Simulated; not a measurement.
# SiC/HfB2: a contact from a semiconductor to a metal

Is SiC/HfB2 a contact for electrons or for holes? The semiconductor is SiC zinc blende(111), undoped, with its far face capped by hydrogen, and the metal is HfB2 AlB2(0001), with SiC wurtzite(0001) between them (whole bilayers). After relaxation the nearest pair at the metal is B–Si at 2.69 Å, at a slant, too long for a bond. The common net has a side of 3.094 Å, which strains the semiconductor by -0.1 %, the layer between by +0.1 % and the metal by -1.8 %, against typed lattice constants near PBE's. The first steps treat the bulk crystals alone.

Program: an electronic-structure code. Level of theory: PBE DFT, plane waves, PAW files, in the first sound run; inputs show where later runs differ. Results are calculated unless marked as measured.

## (1) Set-up

It takes space group F-43m (No. 216, cubic). Conventional cell: a = 4.378 Å, b = 4.378 Å, c = 4.378 Å, α = 90.00°, β = 90.00°, γ = 90.00°. Nearest to Si lie 4 C at 1.90 Å. Nearest to C lie 4 Si at 1.90 Å. Farther neighbours are not listed. That group holds within 0.01 Å; judged at 0.001 Å it is R3m (No. 160).

Structure file:

```cif
data_structure
_symmetry_space_group_name_H-M 'P 1'
_symmetry_Int_Tables_number 1
_cell_length_a 3.0940
_cell_length_b 3.0940
_cell_length_c 7.5917
_cell_angle_alpha 90.000
_cell_angle_beta 90.000
_cell_angle_gamma 120.000
_cell_volume 62.94
loop_
_atom_site_label
_atom_site_type_symbol
_atom_site_fract_x
_atom_site_fract_y
_atom_site_fract_z
_atom_site_occupancy
Si1 Si 0.00000 0.00000 0.00000 1
C2 C 0.00000 0.00000 0.25000 1
Si3 Si 0.33333 0.66667 0.33333 1
C4 C 0.33333 0.66667 0.58333 1
Si5 Si 0.66667 0.33333 0.66667 1
C6 C 0.66667 0.33333 0.91667 1
```

## (2) The strained electrode, 6 atoms, electrode SiC zinc blende(111)

The electrode is held to the junction's net and relaxed along the normal; its spacing is used for the ideal lead layers.

The input, input.yaml:

```yaml
crystal:
  lattice:
    - [3.094, 0.0, 0.0]
    - [-1.547, 2.6794825993, 0.0]
    - [0.0, 0.0, 7.5917454282]
  atoms:
    - { symbol: Si, position: [0.0, 0.0, 0.0] }
    - { symbol: C, position: [0.0, 0.0, 0.25] }
    - { symbol: Si, position: [0.3333333333, 0.6666666667, 0.3333333333] }
    - { symbol: C, position: [0.3333333333, 0.6666666667, 0.5833333333] }
    - { symbol: Si, position: [0.6666666667, 0.3333333333, 0.6666666667] }
    - { symbol: C, position: [0.6666666667, 0.3333333333, 0.9166666667] }
kpoints:
  mp_grid: { grid: [12, 12, 4] }
scf:
  occupations: { method: fermi_dirac, width: 0.1 }
  max_iter: 150
hamiltonian:
  xc: pbe
relax:
  f_tol: 0.01
  max_steps: 40
  cell: { fix: [a, b, angles] }
```

Command:

```sh
$ dft run input.yaml --threads 4 --pin off --max-ram 10240MiB --backend cpu --events-out ev --progress --plain --runs-dir out
```

Numbers of over 12 decimals in the logs are rounded to 6 here.

Output:

```text
Engine: dft, aarch64-unknown-linux-gnu
Pseudopotentials: kind: paw
Pseudopotential: Si, paw, valence charge 4, recommended cutoff 420 eV (normal), Si.paw
Pseudopotential: C, paw, valence charge 4, recommended cutoff 420 eV (normal), C.paw
Functional definition: PBE
  parameter kappa = 0.804
  parameter beta = 0.066725
  exchange = pbe_x(kappa = kappa, mu = beta*pi^2/3)
  correlation = pbe_c(beta = beta)
Crystal: 6 atoms, lattice volume = 62.938 Å³
Basis set: ecut = 420 eV, 1225 PW (Γ), exchange–correlation on 48×48×108 points (8 copies of the dense FFT grid, shifted against one another)
Bands: 18, of which v1, the nominal top of the filled ones, is band 12 counted from 1 (11 counted from 0)
Symmetry: 18 space group operations
Space group: R3m (ITA 160), of the structure as read, at distance tolerance 4.0e-5 Å
k-points: 69 of 576 (time reversal used)
Non-local potential: Si, projectors of the file, l = 0: 2, l = 1: 2, l = 2: 2
Non-local potential: C, projectors of the file, l = 0: 2, l = 1: 2, l = 2: 1
PAW form: soft (Blöchl's): semilocal exchange-correlation on the pseudo side does not see the compensation charge
PAW one-centre angular grid: Si, 110 points (default); XC on 64 Gauss nodes
PAW one-centre angular grid: C, 110 points (default); XC on 64 Gauss nodes
Initial density: superposition of atomic densities (neutral atoms: chi_scale 0, normalization atom), corrected by the library's trained network
Initial wavefunctions: pseudopotential atomic-orbital guess
Functional: x = pbe(κ = 0.804, μ = 0.219515), c = pbe(β = 0.066725)
SCF iter   1: F=—  HF=-2661.480344 eV  |F-HF|=—  |Δ(HF+E_count)|=         —  Δρ=2.37e-3  dr2=3.75e-3  ethr=1.77e-3  ⟨swp⟩=5.7  Hψ=7159  notcnv=0
preconditioner: auto → none  [insulator: Δε(μ)=1.344 eV  Ē_g=11.863 eV  σ=0.100 eV  W_gap=1.00  n_scr=4 (ndim 8)  ℏωp=22.9 eV  f_vac=0.000  D(μ)=0.00/eV (n_scr^D=0)  ε∞_Penn≈4.7]
SCF iter   2: F=—  HF=-2661.480273 eV  |F-HF|=—  |Δ(HF+E_count)|=   7.14e-5  Δρ=5.54e-4  dr2=5.81e-5  ethr=1.56e-5  ⟨swp⟩=2.3  Hψ=2583  notcnv=0
SCF iter   3: F=—  HF=-2661.480439 eV  |F-HF|=—  |Δ(HF+E_count)|=   1.66e-4  Δρ=2.58e-4  dr2=1.19e-5  ethr=2.42e-7  ⟨swp⟩=2.7  Hψ=1972  notcnv=0
iter 4 did not close the SCF: its close was put off for the readings that it lacked (scf_convergence_deferred on its scf_iter line)
SCF iter   4: F=-2661.480485 eV  HF=-2661.480485 eV  |F-HF|=1.87e-7  |Δ(HF+E_count)|=   4.60e-5  Δρ=1.36e-5  dr2=5.18e-8  ethr=4.98e-8  ⟨swp⟩=2.0  Hψ=1946  notcnv=0
iter 5 did not close the SCF: its close was put off for the readings that it lacked (scf_convergence_deferred on its scf_iter line)
SCF iter   5: F=-2661.480485 eV  HF=-2661.480485 eV  |F-HF|=7.03e-10  |Δ(HF+E_count)|=   2.11e-7  Δρ=1.50e-6  dr2=9.52e-10  ethr=2.16e-10  ⟨swp⟩=2.0  Hψ=1963  notcnv=0
SCF iter   6: F=-2661.480485 eV  HF=-2661.480485 eV  |F-HF|=3.27e-11  |Δ(HF+E_count)|=  8.39e-10  Δρ=2.56e-7  dr2=2.47e-11  ethr=3.97e-12  ⟨swp⟩=1.3  Hψ=3472  notcnv=0
SCF 1 converged in 6 iterations: F = -2661.480485 eV  dr2 = 2.47e-11
  greatest PAW one-centre occupation: 0.643 electrons in one spin orbital (limit 2), on the C atom at site 5 (counted from 0), in its partial waves of l = 0
relax step   1: F+E_penalty+E_count = -2661.48048512 eV  Δ(F+E_penalty+E_count) = +0.000e0 eV  max|allowed force component| = 1.498e-2 eV/Å  Δτ_max = 0.0000 Å  P = +0.242 GPa  Ω = 62.938 Å³  fix = [a, b, alpha, beta, gamma]  reactions: a +0.543, b +0.543 GPa  (6 SCF iters, dr2 threshold 1.00e-7 eV, accepted)
Crystal: 6 atoms, lattice volume = 62.913 Å³
Initial density: handed on by an earlier stage of this run
Initial wavefunctions: those handed on with the density
iter 1 solved again at ethr=3.79e-8 eV; its pass at ethr=3.10e-3 eV (dr2=9.11e-6 eV) is discarded
SCF iter   1: F=—  HF=-2661.480545 eV  |F-HF|=—  |Δ(HF+E_count)|=         —  Δρ=1.18e-4  dr2=9.65e-6  ethr=3.79e-8  ⟨swp⟩=2.8  Hψ=6917  notcnv=0
preconditioner: auto → none  [insulator: Δε(μ)=1.370 eV  Ē_g=11.876 eV  σ=0.100 eV  W_gap=1.00  n_scr=4 (ndim 8)  ℏωp=22.9 eV  f_vac=0.000  D(μ)=0.00/eV (n_scr^D=0)  ε∞_Penn≈4.7]
SCF iter   2: F=—  HF=-2661.480567 eV  |F-HF|=—  |Δ(HF+E_count)|=   2.18e-5  Δρ=2.96e-5  dr2=4.26e-7  ethr=3.79e-8  ⟨swp⟩=2.0  Hψ=1886  notcnv=0
iter 3 did not close the SCF: its close was put off for the readings that it lacked (scf_convergence_deferred on its scf_iter line)
SCF iter   3: F=-2661.480567 eV  HF=-2661.480567 eV  |F-HF|=4.42e-10  |Δ(HF+E_count)|=   1.12e-7  Δρ=8.35e-6  dr2=2.34e-8  ethr=1.77e-9  ⟨swp⟩=2.2  Hψ=2080  notcnv=0
iter 4 did not close the SCF: its close was put off for the readings that it lacked (scf_convergence_deferred on its scf_iter line)
SCF iter   4: F=-2661.480567 eV  HF=-2661.480567 eV  |F-HF|=4.08e-10  |Δ(HF+E_count)|=   1.33e-9  Δρ=1.42e-6  dr2=5.09e-10  ethr=9.74e-11  ⟨swp⟩=2.0  Hψ=2070  notcnv=0
iter 5 did not close the SCF: its close was put off for the readings that it lacked (scf_convergence_deferred on its scf_iter line)
SCF iter   5: F=-2661.480567 eV  HF=-2661.480567 eV  |F-HF|=9.09e-12  |Δ(HF+E_count)|=  4.51e-10  Δρ=1.64e-7  dr2=9.02e-12  ethr=2.12e-12  ⟨swp⟩=2.9  Hψ=2215  notcnv=0
SCF iter   6: F=-2661.480567 eV  HF=-2661.480567 eV  |F-HF|=4.55e-13  |Δ(HF+E_count)|=  1.00e-11  Δρ=2.63e-8  dr2=2.02e-13  ethr=1.00e-12  ⟨swp⟩=1.0  Hψ=2760  notcnv=0
SCF 2 converged in 6 iterations: F = -2661.480567 eV  dr2 = 2.02e-13
  greatest PAW one-centre occupation: 0.644 electrons in one spin orbital (limit 2), on the C atom at site 5 (counted from 0), in its partial waves of l = 0
relax step   2: F+E_penalty+E_count = -2661.48056660 eV  Δ(F+E_penalty+E_count) = -8.147e-5 eV  max|allowed force component| = 1.274e-2 eV/Å  Δτ_max = 0.0000 Å  P = +0.328 GPa  Ω = 62.913 Å³  energy of the carried Pulay correction = +4.494e-5 eV  fix = [a, b, alpha, beta, gamma]  reactions: a +0.561, b +0.561 GPa  (6 SCF iters, dr2 threshold 3.26e-7 eV, accepted)
Crystal: 6 atoms, lattice volume = 62.901 Å³
iter 1 solved again at ethr=1.58e-8 eV; its pass at ethr=3.10e-3 eV (dr2=3.79e-6 eV) is discarded
SCF iter   1: F=—  HF=-2661.480580 eV  |F-HF|=—  |Δ(HF+E_count)|=         —  Δρ=8.28e-5  dr2=4.25e-6  ethr=1.58e-8  ⟨swp⟩=2.8  Hψ=6824  notcnv=0
preconditioner: auto → none  [insulator: Δε(μ)=1.369 eV  Ē_g=11.877 eV  σ=0.100 eV  W_gap=1.00  n_scr=4 (ndim 8)  ℏωp=22.9 eV  f_vac=0.000  D(μ)=0.00/eV (n_scr^D=0)  ε∞_Penn≈4.7]
SCF iter   2: F=—  HF=-2661.480603 eV  |F-HF|=—  |Δ(HF+E_count)|=   2.22e-5  Δρ=2.41e-5  dr2=2.61e-7  ethr=1.58e-8  ⟨swp⟩=2.2  Hψ=1919  notcnv=0
iter 3 did not close the SCF: its close was put off for the readings that it lacked (scf_convergence_deferred on its scf_iter line)
SCF iter   3: F=-2661.480603 eV  HF=-2661.480603 eV  |F-HF|=5.64e-10  |Δ(HF+E_count)|=   8.60e-8  Δρ=5.36e-6  dr2=8.89e-9  ethr=1.09e-9  ⟨swp⟩=2.6  Hψ=2049  notcnv=0
iter 4 did not close the SCF: its close was put off for the readings that it lacked (scf_convergence_deferred on its scf_iter line)
SCF iter   4: F=-2661.480603 eV  HF=-2661.480603 eV  |F-HF|=1.03e-10  |Δ(HF+E_count)|=  1.59e-11  Δρ=1.23e-6  dr2=4.31e-10  ethr=3.71e-11  ⟨swp⟩=2.2  Hψ=2066  notcnv=0
iter 5 did not close the SCF: its close was put off for the readings that it lacked (scf_convergence_deferred on its scf_iter line)
SCF iter   5: F=-2661.480603 eV  HF=-2661.480603 eV  |F-HF|=5.91e-12  |Δ(HF+E_count)|=  1.30e-10  Δρ=1.23e-7  dr2=4.69e-12  ethr=1.79e-12  ⟨swp⟩=2.0  Hψ=2031  notcnv=0
SCF iter   6: F=-2661.480603 eV  HF=-2661.480603 eV  |F-HF|=4.55e-13  |Δ(HF+E_count)|=  6.37e-12  Δρ=2.13e-8  dr2=1.16e-13  ethr=1.00e-12  ⟨swp⟩=1.0  Hψ=2760  notcnv=0
SCF 3 converged in 6 iterations: F = -2661.480603 eV  dr2 = 1.16e-13
relax step   3: F+E_penalty+E_count = -2661.48060254 eV  Δ(F+E_penalty+E_count) = -3.595e-5 eV  max|allowed force component| = 4.790e-3 eV/Å  Δτ_max = 0.0002 Å  P = +0.370 GPa  Ω = 62.901 Å³  energy of the carried Pulay correction = +6.657e-5 eV  fix = [a, b, alpha, beta, gamma]  reactions: a +0.557, b +0.557 GPa  (6 SCF iters, dr2 threshold 4.73e-8 eV, accepted)
Initial wavefunctions: pseudopotential atomic-orbital guess (no wavefunctions were taken with the density)
iter 1 solved again at ethr=8.17e-8 eV; its pass at ethr=3.10e-3 eV (dr2=1.96e-5 eV) is discarded
SCF iter   1: F=—  HF=-2661.480506 eV  |F-HF|=—  |Δ(HF+E_count)|=         —  Δρ=5.32e-6  dr2=5.36e-9  ethr=8.17e-8  ⟨swp⟩=3.0  Hψ=10458  notcnv=0
eigensolver tolerance schedule: the retry pair's looser diagonalisation over-reported the residual by 3657.47 of it (diagonalisation noise at 0.11 of the residual, at the tolerance the schedule requests for it); recorded, not acted on — ethr = c·dr2/N_el stays at c = 1.0e-1
SCF iter   2: F=—  HF=-2661.480530 eV  |F-HF|=—  |Δ(HF+E_count)|=   2.43e-5  Δρ=3.03e-6  dr2=2.08e-9  ethr=2.23e-11  ⟨swp⟩=3.0  Hψ=2811  notcnv=0
SCF iter   3: F=—  HF=-2661.480530 eV  |F-HF|=—  |Δ(HF+E_count)|=  3.95e-10  Δρ=2.07e-6  dr2=7.75e-10  ethr=8.67e-12  ⟨swp⟩=1.0  Hψ=1242  notcnv=0
iter 4 did not close the SCF: its close was put off for the readings that it lacked (scf_convergence_deferred on its scf_iter line)
SCF iter   4: F=-2661.480530 eV  HF=-2661.480530 eV  |F-HF|=7.28e-12  |Δ(HF+E_count)|=  7.87e-10  Δρ=2.07e-7  dr2=1.07e-11  ethr=3.23e-12  ⟨swp⟩=2.5  Hψ=1999  notcnv=0
iter 5 did not close the SCF: its close was put off for the readings that it lacked (scf_convergence_deferred on its scf_iter line)
SCF iter   5: F=-2661.480530 eV  HF=-2661.480530 eV  |F-HF|=1.82e-12  |Δ(HF+E_count)|=  1.00e-11  Δρ=1.59e-7  dr2=8.65e-12  ethr=1.00e-12  ⟨swp⟩=1.0  Hψ=1242  notcnv=0
iter 6 did not close the SCF: its close was put off for the readings that it lacked (scf_convergence_deferred on its scf_iter line)
SCF iter   6: F=-2661.480530 eV  HF=-2661.480530 eV  |F-HF|=4.55e-13  |Δ(HF+E_count)|=  1.36e-12  Δρ=6.80e-8  dr2=1.36e-12  ethr=1.00e-12  ⟨swp⟩=1.0  Hψ=1242  notcnv=0
iter 7 did not close the SCF: its close was put off for the readings that it lacked (scf_convergence_deferred on its scf_iter line)
SCF iter   7: F=-2661.480530 eV  HF=-2661.480530 eV  |F-HF|=4.55e-13  |Δ(HF+E_count)|=  1.36e-12  Δρ=3.74e-8  dr2=4.18e-13  ethr=1.00e-12  ⟨swp⟩=1.0  Hψ=1242  notcnv=0
SCF iter   8: F=-2661.480530 eV  HF=-2661.480530 eV  |F-HF|=9.09e-13  |Δ(HF+E_count)|=    0.00e0  Δρ=8.61e-9  dr2=1.93e-14  ethr=1.00e-12  ⟨swp⟩=2.0  Hψ=3279  notcnv=0
SCF 4 converged in 8 iterations: F = -2661.480530 eV  dr2 = 1.93e-14
relax step   4: F+E_penalty+E_count = -2661.48053031 eV  Δ(F+E_penalty+E_count) = +7.223e-5 eV  max|allowed force component| = 4.775e-3 eV/Å  Δτ_max = 0.0000 Å  P = +0.368 GPa  Ω = 62.901 Å³  fix = [a, b, alpha, beta, gamma]  reactions: a +0.557, b +0.557 GPa  stress off target by 9.71e-3 GPa on what of the cell is left free  SCF on the basis re-selected at this cell (its energy is not comparable with the rows above)  (8 SCF iters)
basis re-selected at this cell: Δ(F+E_penalty+E_count) = +7.223e-5 eV, ΔP = -0.002 GPa vs the last step (what re-selecting the basis moved, of the pressure what is left beyond the Pulay correction that the steps carried, after the strain that the cell walked since its last selection, with what the two solves' SCF thresholds leave and, on support functions, any second-order correction that the steps lacked; it is no m [...]
SCF converged after 8 iterations
Free energy (F): -2661.480530 eV
Harris-Foulkes:  -2661.480530 eV  (|F-HF|=9.09e-13)
Internal energy: -2661.480476 eV  (E = F + TS)
E sigma→0 (E₀):  -2661.480503 eV
Entropy (-TS):   -0.000055 eV (-0.009 meV/atom)
Fermi energy:    10.092972 eV
--- Per-component energies (eV) ---
  E_band       = 82.931465
  E_kinetic    = 405.028776
  E_local      = -315.632141  (includes V_loc(G=0)·N_el)
  E_nonlocal   = 155.055286
  E_hartree    = 96.558482
  E_xc         = -315.802953
  E_vxc        = -327.189392  (∫ρ·V_xc dr)
  E_paw        = -1836.087335  (= ΣΔE_a)
  E_vpaw       = -27.448063  (= ΣTr[D̂ρ^β])
  E_aug_tail   = 0.000034  (compensation charges beyond the density's cutoff)
  E_ewald      = -850.600625
  E_smearing   = -0.000055  (= −TS)
  E_closure    = 0.000000  (closes the sum)
  Σ components = -2661.480530   (vs F -2661.480530, Δ=0.00e0)
--- Forces (eV/Å), atoms counted from 1 ---
  atom   1  Si    -0.00000000     0.00000000     0.00477465
  atom   2  C      0.00000000    -0.00000000    -0.00477448
  atom   3  Si    -0.00000000     0.00000000     0.00477465
  atom   4  C     -0.00000000    -0.00000000    -0.00477448
  atom   5  Si     0.00000000     0.00000000     0.00477465
  atom   6  C     -0.00000000    -0.00000000    -0.00477448
  max |Σ_I F_I| component: 4.97e-7 eV/Å
--- Stress (GPa, compression-positive) ---
        0.556847       0.000000       0.000000
        0.000000       0.556847      -0.000000
        0.000000      -0.000000      -0.009706
  P = ⅓ Tr σ = 0.3680 GPa (3.680 kbar)
--- Relaxed structure (3 steps of the walk, 3 accepted, 1 SCFs on fresh bases) ---
  F+E_penalty+E_count = -2661.48053031 eV   max|allowed force component| = 4.775e-3 eV/Å   (the final SCF, on the basis selected at the relaxed cell)
  cell:  # Å, volume = 62.9007 Å³
    - [3.094000, 0, 0]
    - [-1.547000, 2.679483, 0]
    - [0, 0, 7.587241]
  atoms:
    - { symbol: Si, position: [0, 0, 1.8037800323040147e-5] }
    - { symbol: C, position: [0, 0, 0.249982] }
    - { symbol: Si, position: [0.333333, 0.666667, 0.333351] }
    - { symbol: C, position: [0.333333, 0.666667, 0.583315] }
    - { symbol: Si, position: [0.666667, 0.333333, 0.666685] }
    - { symbol: C, position: [0.666667, 0.333333, 0.916649] }
```

Elapsed: 8.4 s, on 4 threads of Arm Neoverse V1, shared host; peak memory 0.43 GiB.

Little changed from the start: no atom moved by 0.005 Å and no cell edge by 0.1 %.

This step gave:

* free energy: -2661.4805 eV
* Fermi energy: 10.09 eV
* pressure: 0.3680 GPa

(Continued in part 2 of 5.)

[Logs are printed without paths, hosts, clocks, repeated set-up lines and the standing remarks that a program may print on its own settings, such as how far it seeks lower states.]

[Hosts, paths, dates, database ids (printed as entryN), source tags and the programs' standing remarks are cut or masked in the printed files.]
